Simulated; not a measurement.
# Changing one interface of CoSi2/GaP/NiSi2, part 7 of 7

Aim: how does a layer inserted at one face change the conductance of CoSi2/GaP/NiSi2? The lower electrode is CoSi2 fluorite(111) turned by 180 degrees (type B), the upper one NiSi2 fluorite(111); the barrier is GaP zinc blende(111) (whole bilayers). In the first transport cell, after relaxation, the nearest pair of electrode and barrier is Si–P at 2.30 Å, along the normal, at the lower face and Si–Ga at 2.47 Å, along the normal, at the upper one. Added layers are forced onto the same net, whatever their own spacing. All share a net of side 3.843 Å, which strains the lower electrode by +1.4 %, the upper one by +0.1 % and the barrier by -1.4 %, against typed lattice constants near PBE's. The first steps treat the bulk electrodes alone.

PBE DFT, plane waves, PAW files (the session's first sound run).

So far, transmission at the Fermi level (a spin, zone mean): step 5 (transmission over a wide range of energy, inserted clean, atomic planes in the …) 0.0569; step 6 (conductance on a fine mesh, inserted clean, atomic planes in the barrier 6) 0.0469; step 8 (transmission over a wide range of energy, inserted 1 monolayer of Al at the …) 0.0236; step 9 (conductance, inserted 1 monolayer of Al at the left face, gap between the …) 0.0208.

## 11. T(E) of the junction, inserted 1 monolayer of Cu at the left face, gap between the electrodes 13.53 Å

This step: PBE DFT, plane waves, PAW files; ballistic transmission by layer matching between semi-infinite leads.

System of this step: CoSi2/1 monolayer of Cu/GaP/NiSi2. The cell holds 58 atoms: 9 Co, 34 Si, 1 Cu, 3 P, 3 Ga and 8 Ni. Cell: a = 3.843 Å, b = 3.843 Å, c = 78.029 Å, α = 90.0°, β = 90.0°, γ = 120.0°. Regions: left electrode, 26 atoms (9 Co and 17 Si); barrier, 7 atoms (1 Cu, 3 P and 3 Ga); right electrode, 25 atoms (17 Si and 8 Ni). Vacuum lies along c.

A wide window again for the changed junction, to set beside the clean one.

The input, input.yaml:

```yaml
crystal:
  lattice:
    - [3.843, 0.0, 0.0]
    - [-1.9215, 3.3281356267, 0.0]
    - [0.0, 0.0, 78.0291283592]
  atoms:
    - { symbol: Co, position: [0.33333333, 0.66666667, 0.0897100884] }
    - { symbol: Si, position: [0.0, 0.0, 0.0992568066] }
    - { symbol: Si, position: [0.33333333, 0.66666667, 0.1194318737] }
    - { symbol: Co, position: [0.0, 0.0, 0.128978592] }
    - { symbol: Si, position: [0.66666667, 0.33333333, 0.1385253102] }
    - { symbol: Si, position: [0.0, 0.0, 0.1587003774] }
    - { symbol: Co, position: [0.66666667, 0.33333333, 0.1682470956] }
    - { symbol: Si, position: [0.33333333, 0.66666667, 0.1777938138] }
    - { symbol: Si, position: [0.66666667, 0.33333333, 0.197968881] }
    - { symbol: Co, position: [0.33333333, 0.66666667, 0.2075155992] }
    - { symbol: Si, position: [0.0, 0.0, 0.2170623175] }
    - { symbol: Si, position: [0.33333333, 0.66666667, 0.2372373846] }
    - { symbol: Co, position: [0.0, 0.0, 0.2467841029] }
    - { symbol: Si, position: [0.66666667, 0.33333333, 0.2563308211] }
    - { symbol: Si, position: [0.0, 0.0, 0.2765058882] }
    - { symbol: Co, position: [0.66666667, 0.33333333, 0.2860526065] }
    - { symbol: Si, position: [0.33333333, 0.66666667, 0.2955993247] }
    - { symbol: Si, position: [0.66666667, 0.33333333, 0.3157743919] }
    - { symbol: Co, position: [0.33333333, 0.66666667, 0.3253211101] }
    - { symbol: Si, position: [0.0, 0.0, 0.3348678283] }
    - { symbol: Si, position: [0.33333333, 0.66666667, 0.3550428955] }
    - { symbol: Co, position: [0.0, 0.0, 0.3645896137] }
    - { symbol: Si, position: [0.66666667, 0.33333333, 0.374136332] }
    - { symbol: Si, position: [0.0, 0.0, 0.3943113991] }
    - { symbol: Co, position: [0.66666667, 0.33333333, 0.4038581173] }
    - { symbol: Si, position: [0.33333333, 0.66666667, 0.4132279337] }
    - { symbol: Cu, position: [0.66666667, 0.33333333, 0.4338003459] }
    - { symbol: P, position: [0.66666667, 0.33333333, 0.4622360314] }
    - { symbol: Ga, position: [0.0, 0.0, 0.4726222721] }
    - { symbol: P, position: [0.0, 0.0, 0.5035152875] }
    - { symbol: Ga, position: [0.33333333, 0.66666667, 0.5137323075] }
    - { symbol: P, position: [0.33333333, 0.66666667, 0.544591105] }
    - { symbol: Ga, position: [0.66666667, 0.33333333, 0.554785326] }
    - { symbol: Si, position: [0.66666667, 0.33333333, 0.5866767894] }
    - { symbol: Ni, position: [0.0, 0.0, 0.5964491661] }
    - { symbol: Si, position: [0.33333333, 0.66666667, 0.6066911693] }
    - { symbol: Si, position: [0.0, 0.0, 0.6267175064] }
    - { symbol: Ni, position: [0.33333333, 0.66666667, 0.6369595097] }
    - { symbol: Si, position: [0.66666667, 0.33333333, 0.6472015129] }
    - { symbol: Si, position: [0.33333333, 0.66666667, 0.66722785] }
    - { symbol: Ni, position: [0.66666667, 0.33333333, 0.6774698533] }
    - { symbol: Si, position: [0.0, 0.0, 0.6877118565] }
    - { symbol: Si, position: [0.66666667, 0.33333333, 0.7077381936] }
    - { symbol: Ni, position: [0.0, 0.0, 0.7179801969] }
    - { symbol: Si, position: [0.33333333, 0.66666667, 0.7282222001] }
    - { symbol: Si, position: [0.0, 0.0, 0.7482485372] }
    - { symbol: Ni, position: [0.33333333, 0.66666667, 0.7584905405] }
    - { symbol: Si, position: [0.66666667, 0.33333333, 0.7687325437] }
    - { symbol: Si, position: [0.33333333, 0.66666667, 0.7887588808] }
    - { symbol: Ni, position: [0.66666667, 0.33333333, 0.7990008841] }
    - { symbol: Si, position: [0.0, 0.0, 0.8092428873] }
    - { symbol: Si, position: [0.66666667, 0.33333333, 0.8292692244] }
    - { symbol: Ni, position: [0.0, 0.0, 0.8395112277] }
    - { symbol: Si, position: [0.33333333, 0.66666667, 0.8497532309] }
    - { symbol: Si, position: [0.0, 0.0, 0.869779568] }
    - { symbol: Ni, position: [0.33333333, 0.66666667, 0.8800215713] }
    - { symbol: Si, position: [0.66666667, 0.33333333, 0.8902635745] }
    - { symbol: Si, position: [0.33333333, 0.66666667, 0.9102899116] }
kpoints:
  mp_grid: { grid: [8, 8, 1] }
scf:
  occupations: { method: fermi_dirac, width: 0.1 }
  max_iter: 150
hamiltonian:
  xc: pbe
output:
  transmission:
    kmesh: [12, 12]
    e_range: [-4, 2]
    de: 0.1
    leads: [[11, 14], [44, 47]]
  dos: { projected: true, e_range: [-6, 5], de: 0.05 }
  write_potential: true
  write_density: true
  volumetric_format: npy
```

Run with:

```sh
dft run input.yaml --threads 8 --pin off --max-ram 24576MiB --backend cpu --events-out ev --progress --plain --runs-dir out
```

Numbers of over 12 decimals in the logs are rounded to 6 here.

What it wrote:

```text
[...]
Crystal: 58 atoms, lattice volume = 997.995 Å³
Basis set: ecut = 420 eV, 19425 PW (Γ)
Bands: 311, of which v1, the nominal top of the filled ones, is band 253 counted from 1 (252 counted from 0)
Symmetry: 6 space group operations
[...]
k-points: 10 of 64 (time reversal used)
[...]
--- Transmission ---
  basis      : 109 plane waves across, 76 finite elements along
  points     : 19, standing for a mesh of 12 x 12
[...]
channels       : 1.270833e0 a spin
[...]
slowest decay  : 0.1052 /Å at (0.4167, 0.0833)
[...]
channels       : 1.159722e0 a spin
[...]
slowest decay  : 0.0804 /Å at (0.2500, 0.1667)
  junction   : crystal 0 to crystal 1, 20.79 to 57.60 Å
    transmission   : 5.097959e-2 a spin
[...]
[key lines of the parts left out:]
SCF converged after 12 iterations
Free energy (F): -134730.602195 eV
Fermi energy:    8.775732 eV
```

Wall time 4.3 min (8 threads of Arm Neoverse V2, shared host); peak memory 11 GiB; 32 min of CPU time.

One spin. The transmission, zone mean by energy, zero at the Fermi level:

```csv
energy (eV),"transmission, zone mean"
-4.00,0.0637
-3.80,0.268
-3.60,0.240
-3.40,0.162
-3.20,0.319
-3.00,0.213
-2.80,0.299
-2.70,0.337
-2.60,0.275
-2.50,0.364
-2.30,0.322
-2.10,0.400
-2.00,0.416
-1.90,0.267
-1.70,0.420
-1.60,0.469
-1.50,0.372
-1.30,0.295
-1.10,0.375
-0.90,0.319
-0.70,0.137
-0.50,0.0781
-0.30,0.0467
-0.10,0.0351
0.00,0.0510
0.10,0.0512
0.30,0.0172
0.60,0.0145
0.80,0.00559
1.00,0.00407
1.20,0.00681
1.40,0.0325
1.60,0.00405
1.80,0.00327
2.00,0.0344
```

At the Fermi level the transmission is 0.051, as a zone mean for one spin on this coarse mesh. In the worse lead the potential repeats within 11 meV, which the program lets pass.

## 12. Conductance on a fine mesh, inserted 1 monolayer of Cu at the left face, gap between the electrodes 13.53 Å

The conductance of the changed junction, on the mesh and energies of the first conductance run.

Changes to input.yaml since step 11:

```diff
@@ -73,9 +73,5 @@
   transmission:
-    kmesh: [12, 12]
-    e_range: [-4, 2]
-    de: 0.1
+    kmesh: [24, 24]
+    e_range: [-0.26, 0.27]
+    de: 0.0375
     leads: [[11, 14], [44, 47]]
-  dos: { projected: true, e_range: [-6, 5], de: 0.05 }
-  write_potential: true
-  write_density: true
-  volumetric_format: npy
```

What it wrote:

```text
[...]
Crystal: 58 atoms, lattice volume = 997.995 Å³
Basis set: ecut = 420 eV, 19425 PW (Γ)
Bands: 311, of which v1, the nominal top of the filled ones, is band 253 counted from 1 (252 counted from 0)
Symmetry: 6 space group operations
[...]
k-points: 10 of 64 (time reversal used)
[...]
channels       : 1.369792e0 a spin
[...]
slowest decay  : 0.1070 /Å at (0.4167, 0.0833)
[...]
filled         : 16.9 meV under the level at which it is neutral
    channels       : 1.039931e0 a spin
[...]
slowest decay  : 0.0357 /Å at (0.2083, 0.1667)
  junction   : crystal 0 to crystal 1, 20.79 to 57.60 Å
    transmission   : 4.028747e-2 a spin
[...]
resistance     : 4.0863e-2 Ω µm² beyond half of each lead's own
[key lines of the parts left out:]
SCF converged after 12 iterations
Free energy (F): -134730.602195 eV
Fermi energy:    8.775732 eV
```

Wall time 4.5 min (8 threads); peak memory 11 GiB.

One spin. Transmission, zone mean against energy, zero at the Fermi level:

```csv
energy (eV),"transmission, zone mean"
-0.260,0.0584
-0.223,0.0668
-0.185,0.0493
-0.147,0.0512
-0.110,0.0427
-0.072,0.0425
-0.035,0.0411
0.003,0.0403
0.040,0.0378
0.077,0.0283
0.115,0.0266
0.152,0.0253
0.190,0.0266
0.228,0.0265
0.265,0.0268
```

G = 2.4e13 S/m² (1/G = 0.0423 Ω µm²), 0.81 times the clean junction. The largest error estimate is 21 %, from the mesh across the current. In the worse lead the potential repeats within 11 meV, which the program lets pass, though it still puts 15 % of error on the junction's conductance through them.

## 13. The runs side by side

This step: Conductance with and without an inserted layer.

No new run: the results side by side.

Ladder, by row:

| level | run | G (S/m²) | resistance beyond half of each lead's own (Ω µm²) | core seconds |
| --- | --- | --- | --- | --- |
| clean | converged | 2.92e13 | 0.03282 | 1757 |
| 1 monolayer of Al at the left face | converged | 1.31e13 | 0.07465 | 1805 |
| 1 monolayer of Cu at the left face | converged | 2.37e13 | 0.04086 | 1824 |

## 14. Results

| Property | Result |
| --- | --- |
| conductance, clean | 2.9e13 S/m² |
| conductance, 1 monolayer of Al at the left face | 1.3e13 S/m² |
| conductance, 1 monolayer of Cu at the left face | 2.4e13 S/m² |

With 1 monolayer of Al at the left face the conductance is 0.45 times that of the clean junction. With 1 monolayer of Cu at the left face the conductance is 0.81 times that of the clean junction. The program's largest error estimate on these conductances is 21 %, from the mesh across the current, in the run that gave 2.4e13 S/m². No spin-orbit coupling, phonons, disorder or image charges enter; the interfaces are ordered, one cell wide and lattice-matched by strain. Semilocal gaps are too small, which can bring a band edge of the barrier nearer to the Fermi level than it is.

[Logs are printed without paths, hosts, clocks, repeated set-up lines and the standing remarks that a program may print on its own settings, such as how far it seeks lower states.]

[Hosts, paths, dates, database ids (printed as entryN), source tags and the programs' standing remarks are cut or masked in the printed files.]
